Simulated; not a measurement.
# Stack of 1T-ZrO2 under Zr2COS MXene, shifted by two thirds of the diagonal in a perpendicular field

What dipole does a perpendicular field induce in the stack of 1T-ZrO2 under Zr2COS MXene, shifted by two thirds of the diagonal? A positive field points along +c.

Program: an electronic-structure code. Level of theory: plane-wave DFT, PBE-D3(BJ), built-in PAW, in the first sound run; inputs show where later runs differ. Results are calculated unless marked as measured.

### Step 1. The starting structure

The cell holds 8 atoms: 3 O, 3 Zr, 1 S and 1 C. Cell: a = 3.279 Å, b = 3.279 Å, c = 53.003 Å, α = 90.0°, β = 90.0°, γ = 120.0°. Regions: layer 1: 1T-ZrO2, 3 atoms (2 O and 1 Zr); layer 2: Zr2COS MXene, 5 atoms (1 S, 2 Zr, 1 C and 1 O). Vacuum lies along c.

### Step 2. Relaxing the slab

The starting cell is a guess, so the in-plane lattice and the atoms are relaxed first, with the slab cut off from its images along the normal.

The input, input.yaml:

```yaml
crystal:
  lattice:
    - [3.2795, 0.0, 0.0]
    - [-1.63975, 2.8401303117, 0.0]
    - [0.0, 0.0, 53.0029762476]
  atoms:
    - { symbol: O, position: [0.6666666667, 0.3333333333, 0.396204166] }
    - { symbol: Zr, position: [0.0, 0.0, 0.4194703461] }
    - { symbol: O, position: [0.3333333333, 0.6666666667, 0.4427365262] }
    - { symbol: S, position: [0.0, 0.0, 0.4983937781] }
    - { symbol: Zr, position: [0.3333333333, 0.6666666667, 0.532588037] }
    - { symbol: C, position: [0.6666666667, 0.3333333333, 0.5570725446] }
    - { symbol: Zr, position: [0.0, 0.0, 0.5815570522] }
    - { symbol: O, position: [0.3333333333, 0.6666666667, 0.603795834] }
  periodic: [true, true, false]
kpoints:
  mp_grid: { grid: [12, 12, 1] }
hamiltonian:
  xc: pbe
  dispersion: d3bj
scf:
  occupations: { method: fermi_dirac, width: 0.05 }
  convergence: { dr2_threshold: 1.0e-09 }
relax:
  f_tol: 0.004
  max_steps: 90
  cell: {}
output:
  write_potential: true
  write_density: true
  volumetric_format: npy
```

Started as:

```bash
dft run input.yaml --threads 4 --pin off --max-ram 6144MiB --backend cpu --events-out ev --progress --plain --runs-dir out
```

Numbers of over 12 decimals in the logs are rounded to 6 here.

The program printed:

```text
Warning: relax.cell: scf.convergence.dr2_threshold = 1e-9 eV is looser than the 1.81354486718e-10 eV advised for a relaxation that steers and ends on the stress (1e-10 eV for each atom of the cell: 8, times the square of relax.cell.stress_2d_tol = 0.05 N/m over 21.0 Å (the atoms' height at the walk's start and 5 Å past either face), 2.381e-2 GPa, over a crystal's default 0.05). What an SCF threshold leaves in a stress goes as its square root, and in the free energy as the threshold itself, and one threshold admits the most on a small cell: [figures from the program's tests cut] Set scf.convergence.dr2_threshold to 1.81354486718e-10 eV or tighter. [rest of the remark cut]
Engine: dft, x86_64-unknown-linux-gnu
Pseudopotentials: kind: paw
Pseudopotential: O, paw, valence charge 6, recommended cutoff 420 eV (normal), O.paw
Pseudopotential: Zr, paw, valence charge 12, recommended cutoff 420 eV (normal), Zr.paw
Pseudopotential: S, paw, valence charge 6, recommended cutoff 420 eV (normal), S.paw
Pseudopotential: C, paw, valence charge 4, recommended cutoff 420 eV (normal), C.paw
Functional definition: PBE
  parameter kappa = 0.804
  parameter beta = 0.066725
  exchange = pbe_x(kappa = kappa, mu = beta*pi^2/3)
  correlation = pbe_c(beta = beta)
Crystal: 8 atoms, lattice volume = 493.681 Å³
Basis set: ecut = 420 eV, 9849 PW (Γ), exchange–correlation on 48×48×720 points (8 copies of the dense FFT grid, shifted against one another)
Bands: 40, of which v1, the nominal top of the filled ones, is band 32 counted from 1 (31 counted from 0)
Symmetry: 6 space group operations
Space group: P3m1 (ITA 156), of the structure as read, at distance tolerance 7.9e-5 Å
k-points: 19 of 144 (time reversal used)
Non-local potential: O, projectors of the file, l = 0: 2, l = 1: 2, l = 2: 1
Non-local potential: Zr, projectors of the file, l = 0: 3, l = 1: 2, l = 2: 2, l = 3: 2
Non-local potential: S, projectors of the file, l = 0: 2, l = 1: 2, l = 2: 2
Non-local potential: C, projectors of the file, l = 0: 2, l = 1: 2, l = 2: 1
PAW form: soft (Blöchl's): semilocal exchange-correlation on the pseudo side does not see the compensation charge
PAW one-centre angular grid: O, 110 points (default); XC on 64 Gauss nodes
PAW one-centre angular grid: Zr, 590 points (default); XC on 64 Gauss nodes
PAW one-centre angular grid: S, 110 points (default); XC on 64 Gauss nodes
PAW one-centre angular grid: C, 110 points (default); XC on 64 Gauss nodes
Initial density: superposition of atomic densities (neutral atoms: chi_scale 0, normalization atom), corrected by the library's trained network
Initial wavefunctions: pseudopotential atomic-orbital guess
Functional: x = pbe(κ = 0.804, μ = 0.219515), c = pbe(β = 0.066725)
SCF iter   1: F=—  HF=-15417.544312 eV  |F-HF|=—  |Δ(HF+E_count)|=         —  Δρ=2.42e-3  dr2=3.68e-1  ethr=1.77e-3  ⟨swp⟩=11.4  Hψ=5109  notcnv=0  defer=11
preconditioner: auto → LDOS  [insulator: Δε(μ)=0.213 eV  Ē_g=8.684 eV  σ=0.050 eV  W_gap=0.53  n_scr=32 (ndim 8)  ℏωp=10.6 eV  f_vac=0.738  D(μ)=1.34/eV (n_scr^D=10)  ε∞_Penn≈2.5  β→1.0]
SCF iter   2: F=—  HF=-15417.816374 eV  |F-HF|=—  |Δ(HF+E_count)|=   2.72e-1  Δρ=1.10e-2  dr2=1.75e1  ethr=5.75e-4  ⟨swp⟩=5.7  Hψ=1700  notcnv=0  defer=43  recentre
SCF iter   3: F=—  HF=-15417.530958 eV  |F-HF|=—  |Δ(HF+E_count)|=   2.85e-1  Δρ=1.65e-3  dr2=2.14e-1  ethr=5.75e-4  ⟨swp⟩=3.9  Hψ=1632  notcnv=0  defer=21
SCF iter   4: F=—  HF=-15417.521545 eV  |F-HF|=—  |Δ(HF+E_count)|=   9.41e-3  Δρ=1.81e-3  dr2=1.44e-1  ethr=3.34e-4  ⟨swp⟩=2.0  Hψ=1020  notcnv=0  defer=29
SCF iter   5: F=—  HF=-15417.511550 eV  |F-HF|=—  |Δ(HF+E_count)|=   1.00e-2  Δρ=5.44e-4  dr2=4.96e-2  ethr=2.26e-4  ⟨swp⟩=2.4  Hψ=906  notcnv=0  defer=30
SCF iter   6: F=—  HF=-15417.506911 eV  |F-HF|=—  |Δ(HF+E_count)|=   4.64e-3  Δρ=4.27e-4  dr2=2.52e-2  ethr=7.76e-5  ⟨swp⟩=2.2  Hψ=943  notcnv=0  defer=33
SCF iter   7: F=—  HF=-15417.501993 eV  |F-HF|=—  |Δ(HF+E_count)|=   4.92e-3  Δρ=3.06e-4  dr2=1.17e-2  ethr=3.94e-5  ⟨swp⟩=2.8  Hψ=1034  notcnv=0  defer=31
SCF iter   8: F=—  HF=-15417.498910 eV  |F-HF|=—  |Δ(HF+E_count)|=   3.08e-3  Δρ=3.54e-4  dr2=1.73e-3  ethr=1.82e-5  ⟨swp⟩=3.2  Hψ=1433  notcnv=0  defer=29
SCF iter   9: F=—  HF=-15417.498645 eV  |F-HF|=—  |Δ(HF+E_count)|=   2.64e-4  Δρ=1.67e-4  dr2=1.68e-4  ethr=2.70e-6  ⟨swp⟩=2.8  Hψ=1321  notcnv=0  defer=30
SCF iter  10: F=—  HF=-15417.498616 eV  |F-HF|=—  |Δ(HF+E_count)|=   2.91e-5  Δρ=4.03e-5  dr2=8.25e-6  ethr=2.62e-7  ⟨swp⟩=3.2  Hψ=1331  notcnv=0  defer=30
SCF iter  11: F=—  HF=-15417.498597 eV  |F-HF|=—  |Δ(HF+E_count)|=   1.90e-5  Δρ=1.02e-5  dr2=4.62e-7  ethr=1.29e-8  ⟨swp⟩=3.3  Hψ=1502  notcnv=0  defer=30
SCF iter  12: F=—  HF=-15417.498417 eV  |F-HF|=—  |Δ(HF+E_count)|=   1.80e-4  Δρ=6.22e-6  dr2=2.60e-7  ethr=7.22e-10  ⟨swp⟩=3.6  Hψ=1660  notcnv=0  defer=30
SCF iter  13: F=—  HF=-15417.498417 eV  |F-HF|=—  |Δ(HF+E_count)|=   1.45e-7  Δρ=1.83e-6  dr2=1.46e-8  ethr=4.07e-10  ⟨swp⟩=2.9  Hψ=1155  notcnv=0  defer=30
SCF iter  14: F=—  HF=-15417.498417 eV  |F-HF|=—  |Δ(HF+E_count)|=   7.29e-8  Δρ=8.41e-7  dr2=3.26e-9  ethr=2.27e-11  ⟨swp⟩=3.2  Hψ=1637  notcnv=0  defer=30
SCF iter  15: F=-15417.498417 eV  HF=-15417.498417 eV  |F-HF|=5.56e-9  |Δ(HF+E_count)|=   3.66e-8  Δρ=3.07e-7  dr2=3.57e-10  ethr=1.56e-12  ⟨swp⟩=13.2  Hψ=6614  notcnv=0
SCF 1 converged in 15 iterations: F = -15417.498417 eV  dr2 = 3.57e-10
  greatest PAW one-centre occupation: 0.996 electrons in one spin orbital (limit 2), on the Zr atom at site 4 (counted from 0), in its partial waves of l = 0
relax step   1: F+E_penalty+E_count = -15417.49841717 eV  Δ(F+E_penalty+E_count) = +0.000e0 eV  max|allowed force component| = 4.604e0 eV/Å  Δτ_max = 0.0000 Å  P = -5.640 N/m  Ω = 493.681 Å³  fix = [c, alpha, beta]  reactions: c -0.000 N/m  (15 SCF iters, accepted)
Crystal: 8 atoms, lattice volume = 494.507 Å³
Initial density: handed on by an earlier stage of this run
Initial wavefunctions: those handed on with the density
iter 1 solved again at ethr=2.93e-3 eV; its pass at ethr=3.10e-3 eV (dr2=1.88e0 eV) is discarded
SCF iter   1: F=—  HF=-15419.381249 eV  |F-HF|=—  |Δ(HF+E_count)|=         —  Δρ=1.12e-2  dr2=1.90e0  ethr=2.93e-3  ⟨swp⟩=1.5  Hψ=5338  notcnv=0
preconditioner: auto → LDOS  [metal: Δε(μ)=0.030 eV  Ē_g=9.243 eV  σ=0.050 eV  W_gap=0.15  n_scr=32 (ndim 8)  ℏωp=10.6 eV  f_vac=0.740  D(μ)=1.03/eV (n_scr^D=10)  β→1.0]
SCF iter   2: F=—  HF=-15419.344193 eV  |F-HF|=—  |Δ(HF+E_count)|=   3.71e-2  Δρ=1.36e-2  dr2=9.99e-1  ethr=2.93e-3  ⟨swp⟩=5.2  Hψ=2301  notcnv=0  defer=19
[...]
relax step   6: F+E_penalty+E_count = -15419.24159554 eV  Δ(F+E_penalty+E_count) = -1.195e-2 eV  max|allowed force component| = 9.096e-2 eV/Å  Δτ_max = 0.1914 Å  P = +0.158 N/m  Ω = 505.984 Å³  energy of the carried Pulay correction = -6.279e-3 eV  fix = [c, alpha, beta]  reactions: c +0.000 N/m  (12 SCF iters, accepted)
relax step   7: F+E_penalty+E_count = -15419.24232242 eV  Δ(F+E_penalty+E_count) = -7.269e-4 eV  max|allowed force component| = 1.313e-2 eV/Å  Δτ_max = 0.0160 Å  P = +0.050 N/m  Ω = 506.588 Å³  energy of the carried Pulay correction = -6.584e-3 eV  fix = [c, alpha, beta]  reactions: c +0.000 N/m  (9 SCF iters, accepted)
relax step   8: F+E_penalty+E_count = -15419.24234648 eV  Δ(F+E_penalty+E_count) = -2.407e-5 eV  max|allowed force component| = 2.470e-3 eV/Å  Δτ_max = 0.0075 Å  P = -0.011 N/m  Ω = 506.673 Å³  energy of the carried Pulay correction = -6.626e-3 eV  fix = [c, alpha, beta]  reactions: c -0.000 N/m  (9 SCF iters, accepted)
relax step   9: F+E_penalty+E_count = -15419.25033327 eV  Δ(F+E_penalty+E_count) = -7.987e-3 eV  max|allowed force component| = 2.761e-3 eV/Å  Δτ_max = 0.0000 Å  P = +0.158 N/m  Ω = 506.673 Å³  fix = [c, alpha, beta]  reactions: c +0.000 N/m  stress off target by 1.58e-1 N/m on what of the cell is left free  SCF on the basis re-selected at this cell (its energy is not comparable with the rows above)  (7 SCF iters)
relax step  10: F+E_penalty+E_count = -15419.25020805 eV  Δ(F+E_penalty+E_count) = +1.252e-4 eV  max|allowed force component| = 4.765e-3 eV/Å  Δτ_max = 0.0020 Å  P = +0.019 N/m  Ω = 506.990 Å³  energy of the carried Pulay correction = -1.609e-4 eV  fix = [c, alpha, beta]  reactions: c +0.000 N/m  (8 SCF iters, accepted)
relax step  11: F+E_penalty+E_count = -15419.25019197 eV  Δ(F+E_penalty+E_count) = +1.608e-5 eV  max|allowed force component| = 8.298e-4 eV/Å  Δτ_max = 0.0002 Å  P = -0.000 N/m  Ω = 507.023 Å³  energy of the carried Pulay correction = -1.779e-4 eV  fix = [c, alpha, beta]  reactions: c -0.000 N/m  (6 SCF iters, accepted)
iter 1 solved again at ethr=1.04e-7 eV; its pass at ethr=3.10e-3 eV (dr2=6.63e-5 eV) is discarded
SCF iter   1: F=—  HF=-15419.250387 eV  |F-HF|=—  |Δ(HF+E_count)|=         —  Δρ=8.99e-6  dr2=1.25e-8  ethr=1.04e-7  ⟨swp⟩=7.1  Hψ=8887  notcnv=0
eigensolver tolerance schedule: the retry pair's looser diagonalisation over-reported the residual by 5285.43 of it (diagonalisation noise at 0.21 of the residual, at the tolerance the schedule requests for it); recorded, not acted on — ethr = c·dr2/N_el stays at c = 1.0e-1
SCF iter   2: F=—  HF=-15419.250374 eV  |F-HF|=—  |Δ(HF+E_count)|=   1.34e-5  Δρ=1.20e-6  dr2=1.01e-8  ethr=1.96e-11  ⟨swp⟩=5.6  Hψ=3015  notcnv=0
SCF iter   3: F=—  HF=-15419.250372 eV  |F-HF|=—  |Δ(HF+E_count)|=   1.73e-6  Δρ=1.20e-6  dr2=1.13e-8  ethr=1.57e-11  ⟨swp⟩=3.2  Hψ=1367  notcnv=0
SCF iter   4: F=—  HF=-15419.250374 eV  |F-HF|=—  |Δ(HF+E_count)|=   1.51e-6  Δρ=4.26e-7  dr2=2.41e-9  ethr=1.57e-11  ⟨swp⟩=2.6  Hψ=1221  notcnv=0
SCF iter   5: F=-15419.250374 eV  HF=-15419.250374 eV  |F-HF|=1.56e-7  |Δ(HF+E_count)|=   6.42e-8  Δρ=1.25e-7  dr2=1.41e-10  ethr=1.56e-12  ⟨swp⟩=15.5  Hψ=7104  notcnv=0
SCF 12 converged in 5 iterations: F = -15419.250374 eV  dr2 = 1.41e-10
relax step  12: F+E_penalty+E_count = -15419.25037395 eV  Δ(F+E_penalty+E_count) = -1.820e-4 eV  max|allowed force component| = 8.081e-4 eV/Å  Δτ_max = 0.0000 Å  P = +0.002 N/m  Ω = 507.023 Å³  fix = [c, alpha, beta]  reactions: c +0.000 N/m  stress off target by 1.56e-3 N/m on what of the cell is left free  SCF on the basis re-selected at this cell (its energy is not comparable with the rows above)  (5 SCF iters)
basis re-selected at this cell: Δ(F+E_penalty+E_count) = -1.820e-4 eV, ΔP = +0.002 N/m vs the last step (what re-selecting the basis moved, of the pressure what is left beyond the Pulay correction that the steps carried, after the strain that the cell walked since its last selection, with what the two solves' SCF thresholds leave and, on support functions, any second-order correction that the steps lacked; it is no m [...]
WARN: The output density's exchange-correlation potential varies sharply where the density is thin. Do not read a vacuum level from v_tot or v_xc, or from such a field of the output density. On a cell that repeats whose density bears no net charge and no dipole along the vacuum's axis use v_es (v_loc + v_h of the components); under efield.dipole_correction with no amplitude use v_es + v_field, which holds any externa [...]
SCF converged after 5 iterations
Free energy (F): -15419.250374 eV
Harris-Foulkes:  -15419.250374 eV  (|F-HF|=1.56e-7)
Internal energy: -15419.242934 eV  (E = F + TS)
E sigma→0 (E₀):  -15419.246654 eV
Entropy (-TS):   -0.007440 eV (-0.930 meV/atom)
Fermi energy:    -5.619517 eV
--- Per-component energies (eV) ---
  E_band       = -1376.807812
  E_kinetic    = 1725.792063
  E_local      = -360023.508575  (includes V_loc(G=0)·N_el)
  E_nonlocal   = 428.955625
  E_hartree    = 178927.832307
  E_xc         = -856.981420
  E_vxc        = -1009.208670  (∫ρ·V_xc dr)
  E_paw        = -10031.795785  (= ΣΔE_a)
  E_vpaw       = -354.510754  (= ΣTr[D̂ρ^β])
  E_aug_tail   = 0.007419  (compensation charges beyond the density's cutoff)
  E_ewald      = 174412.432831
  E_disp       = -1.977400  (pairwise vdW)
  E_smearing   = -0.007440  (= −TS)
  E_closure    = -0.000000  (closes the sum)
  Σ components = -15419.250374   (vs F -15419.250374, Δ=0.00e0)
--- Forces (eV/Å), atoms counted from 1 ---
  atom   1  O      0.00000000     0.00000000    -0.00026463
  atom   2  Zr     0.00000000    -0.00000000     0.00062066
  atom   3  O      0.00000000    -0.00000000    -0.00035138
  atom   4  S      0.00000000     0.00000000     0.00024601
  atom   5  Zr    -0.00000000    -0.00000000    -0.00008186
  atom   6  C      0.00000000     0.00000000     0.00005370
  atom   7  Zr     0.00000000    -0.00000000    -0.00080847
  atom   8  O      0.00000000    -0.00000000     0.00058275
  max |Σ_I F_I| component: 3.23e-6 eV/Å
--- 2D stress c σ (N/m, compression-positive) ---
        0.001557       0.000000      -0.000000
        0.000000       0.001557      -0.000000
       -0.000000      -0.000000       0.000000
  P = ½ c Tr σ = 0.0016 N/m
--- Band table (eV; the first three rows and the last of 19) ---
  k-point 0: bands = [... 28 lower, -7.1883, -6.5112, -5.3118, -5.3118, -4.1899, -4.1899, -4.0743, -2.7039, ... 4 higher]
  k-point 1: bands = [... 28 lower, -7.2811, -6.4227, -5.9346, -5.6405, -4.3441, -3.8464, -3.6642, -2.7504, ... 4 higher]
  k-point 2: bands = [... 28 lower, -7.4079, -7.0905, -6.3019, -6.0820, -4.7298, -3.4010, -3.1260, -2.7602, ... 4 higher]
  k-point 18: bands = [... 28 lower, -7.9997, -7.9281, -7.5639, -7.3353, -3.6047, -3.0932, -2.7430, -2.3477, ... 4 higher]
  the weakly bound empty levels are not read free of the cell's end (no_gap_told)
--- Relaxed structure (10 steps of the walk, 10 accepted, 2 SCFs on fresh bases) ---
  F+E_penalty+E_count = -15419.25037395 eV   max|allowed force component| = 8.081e-4 eV/Å   (the final SCF, on the basis selected at the relaxed cell)
  cell:  # Å, volume = 507.0233 Å³
    - [3.323522, 0, 0]
    - [-1.661761, 2.878254, 0]
    - [0, 0, 53.0029762476]
  atoms:
    - { symbol: O, position: [0.666667, 0.333333, 0.409588] }
    - { symbol: Zr, position: [-9.25185853848912e-17, 1.7347234759768077e-17, 0.427373] }
    - { symbol: O, position: [0.333333, 0.666667, 0.444905] }
    - { symbol: S, position: [-9.25185853848912e-17, 1.7347234759768068e-17, 0.496363] }
    - { symbol: Zr, position: [0.333333, 0.666667, 0.526965] }
    - { symbol: C, position: [0.666667, 0.333333, 0.552146] }
    - { symbol: Zr, position: [-9.251858538489121e-17, 1.734723475976806e-17, 0.578646] }
    - { symbol: O, position: [0.333333, 0.666667, 0.595833] }
```

Run time: 2.4 min. Hardware: 4 threads of Intel Xeon Platinum 8259CL at 2.50GHz (Skylake/Cascade Lake), shared host; peak memory 1.1 GiB; 9.4 min of CPU time.

Relaxation path:

```csv
step,energy less that of the first step (eV),largest force component (eV/Å),volume (Å³)
1,0.0000,4.6040,493.68
2,-1.5364,1.2582,494.51
3,-1.6196,0.8465,515.07
4,-1.7273,0.1698,505.64
5,-1.7312,0.1075,505.68
6,-1.7432,0.0910,505.98
7,-1.7439,0.0131,506.59
8,-1.7439,0.0025,506.67
9*,-1.7519,0.0028,506.67
10,-1.7518,0.0048,506.99
11,-1.7518,0.0008,507.02
12*,-1.7520,0.0008,507.02
```

Relaxation steps marked * repeat the geometry before them on a plane-wave basis chosen anew for their cell, so energy and pressure can jump there.

Forces are held to the 6 operations that the run works with; a distortion that breaks them can't arise in this run.

| cell as run | before | after | change |
| --- | --- | --- | --- |
| a (Å) | 3.279 | 3.324 | +1.3 % |
| b (Å) | 3.279 | 3.324 | +1.3 % |

The atoms that moved most (Å, along periodic axes as changes of fractional coordinates times the final cell, across vacuum about the mean position):

```csv
atom,dx,dy,dz,length
O1,0.000,0.000,0.709,0.709
O8,0.000,0.000,-0.422,0.422
Zr2,0.000,0.000,0.419,0.419
Zr5,0.000,0.000,-0.298,0.298
C6,0.000,0.000,-0.261,0.261
Zr7,0.000,0.000,-0.154,0.154
O3,0.000,0.000,0.115,0.115
S4,0.000,0.000,-0.108,0.108
```

This step gave:

```
energy at zero smearing : -15419.2467 eV
```

The lattice constant a goes from 3.279 to 3.324 Å.

(Continued in part 2 of 4.)

[Logs are printed without paths, hosts, clocks, repeated set-up lines and the standing remarks that a program may print on its own settings, such as how far it seeks lower states.]

[Hosts, paths, dates, database ids (printed as entryN), source tags and the programs' standing remarks are cut or masked in the printed files.]

[Maps of the electrostatic potential energy from the program leave out the sawtooth potential of an applied field or a dipole correction, so their vacuum need not be flat; planar profiles and work functions include it.]
